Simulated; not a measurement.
# Calculated records

## Random alloy of the diamond Si-C (dilute carbon) line, x = 0.0312 (64 atoms): support functions against a reference

The cell holds 64 atoms: 62 Si and 2 C. Its edges and angles: a = 10.820 Å, b = 10.820 Å, c = 10.820 Å, α = 90.0°, β = 90.0°, γ = 90.0°. It derives from Si (diamond Si-C (dilute carbon)) and C, repeated 2×2×2. diamond Si-C (dilute carbon): 64 atoms, 2 of 64 Si sites given to C at random, cell and internal coordinates interpolated linearly between the end members (Vegard's rule); not relaxed, displaced by a Gaussian of 0.02 A. Lattice constants are starting values near those of PBE.

```yaml
method: Kohn-Sham DFT, PBE, PAW (set soft_2), plane waves (and 3 further levels or steps)
program: unnamed code
settings_of_one_run: cutoff 420 eV, 1×1×1 k-mesh, fixed occupations, threads 4, repeats 1×1×1, PAW set soft 2
cost: 13 runs, 14 min in all on 4 threads of Arm Neoverse V2, shared host (the runs of this entry)
notes: One k-point samples the zone, so gaps and level spacings can miss the band edges. The geometry was built by rule, was displaced at random and isn’t relaxed at this level: its force components are 0.62 eV/Å r.m.s. The host structure and its lattice constant were typed by rule, without a check against the phase diagram.
free_energy_per_atom: -623.5634 eV/atom
density: 2.314 g/cm³
pressure: 1.754 GPa
r_m_s_force_component: 0.6207 eV/Å
spacing_of_highest_filled_and_lowest_empty_level: 0.3643 eV
wall_time_of_the_12_dft_runs: 14 min
```

Against plane waves at 750 eV, the forces differ by 0.084 meV/Å (0.014 %) with support functions medium, and by 0.007 meV/Å in the closest run (support functions high). At 64 atoms the fastest of the runs at a preset level, support functions low, takes 3.2 times the time of plane waves, in 9 SCF cycles against 8.

[Logs are printed without paths, hosts, clocks, repeated set-up lines and the standing remarks that a program may print on its own settings, such as how far it seeks lower states.]

[Hosts, paths, dates, database ids (printed as entryN), source tags and the programs' standing remarks are cut or masked in the printed files.]
